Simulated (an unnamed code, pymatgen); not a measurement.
**CdH₂S₂: diffraction from a script**

Wanted: positions, intensities and indices of the lines of CdH2S2. A made-up structure: cell and coordinates come from a PBEsol relaxation of a made-up starting structure.

Library: pymatgen 2026.9.24; kinematic powder X-ray diffraction, neutral independent atoms without anomalous dispersion, Lorentz-polarisation factor of an unpolarised beam without monochromator.

## Run 1: Cu Kα (mean) X-rays, λ = 1.54184 Å

Contents of run.py:

```python
from pymatgen.analysis.diffraction.xrd import XRDCalculator
from pymatgen.core import Lattice, Structure

s = Structure.from_spacegroup(
    "P-3m1", Lattice.hexagonal(4.12541, 5.65271),
    ["Cd", "S", "H"],
    [[0, 0, 0],
     [1/3, 2/3, 0.22074],
     [1/3, 2/3, 0.46173]], tol=1e-3)
print(s.composition.formula, "|", len(s), "sites | density %.3f g/cm^3" % s.density)
calc = XRDCalculator(wavelength="CuKa", debye_waller_factors={"Cd": 0.22, "S": 0.26, "H": 0.41})
pat = calc.get_pattern(s, two_theta_range=(10, 70))
print("2theta      d       I   hkl x multiplicity")
for tt, d, i, hkls in zip(pat.x, pat.d_hkls, pat.y, pat.hkls):
    if i >= 0.1:
        print("%7.3f %7.4f %7.2f  " % (tt, d, i) + " ".join("(" + " ".join(map(str, h["hkl"])) + ")x%d" % h["multiplicity"] for h in hkls))
```

```console
$ python run.py
```

```text
Cd1 H2 S2 | 5 sites | density 3.559 g/cm^3
2theta      d       I   hkl x multiplicity
 15.677  5.6527   76.54  (0 0 0 1)x2
 24.923  3.5727   30.50  (1 0 -1 0)x6
 29.579  3.0201  100.00  (1 0 -1 1)x12
 31.657  2.8264    2.72  (0 0 0 2)x2
 40.705  2.2166   55.45  (1 0 -1 2)x12
 43.893  2.0627   34.36  (2 -1 -1 0)x6
 46.887  1.9377   26.56  (2 -1 -1 1)x12
 48.302  1.8842    1.69  (0 0 0 3)x2
 51.133  1.7864    4.47  (2 0 -2 0)x6
 53.821  1.7033   16.60  (2 0 -2 1)x12
 55.104  1.6667   19.94  (1 0 -1 3)x12
 55.122  1.6662    3.49  (2 -1 -1 2)x12
 61.399  1.5100   15.10  (2 0 -2 2)x12
 66.121  1.4132    2.49  (0 0 0 4)x2
 67.304  1.3912    3.56  (2 -1 -1 3)x12
 69.626  1.3504    3.34  (3 -1 -2 0)x12
```

Run time: 2 s on 4 threads of Arm Neoverse N1, with other jobs on the host, peak memory 0.16 GiB.

16 lines are printed; the strongest is 011 at 29.58° (d = 3.020 Å).

**Reading.** The cell of run 1 is trigonal, P-3m1. In the true structure no condition holds for general hkl: the lattice is primitive. The space group sets no further condition on zones or rows. Absences alone leave P3, P-3, P312, P321, P3m1, P31m, P-31m, P-3m1, P6, P-6, P6/m, P622, P6mm, P-6m2, P-62m and P6/mmm; intensities must choose among them. pymatgen writes hexagonal indices with four numbers and prints one member of each family of equal d, which need not be the member that the centring allows; its multiplicities count absent members too.

[Logs are printed without paths, hosts, clocks, repeated set-up lines and the standing remarks that a program may print on its own settings, such as how far it seeks lower states.]

[A formula made up here can match a known compound.]
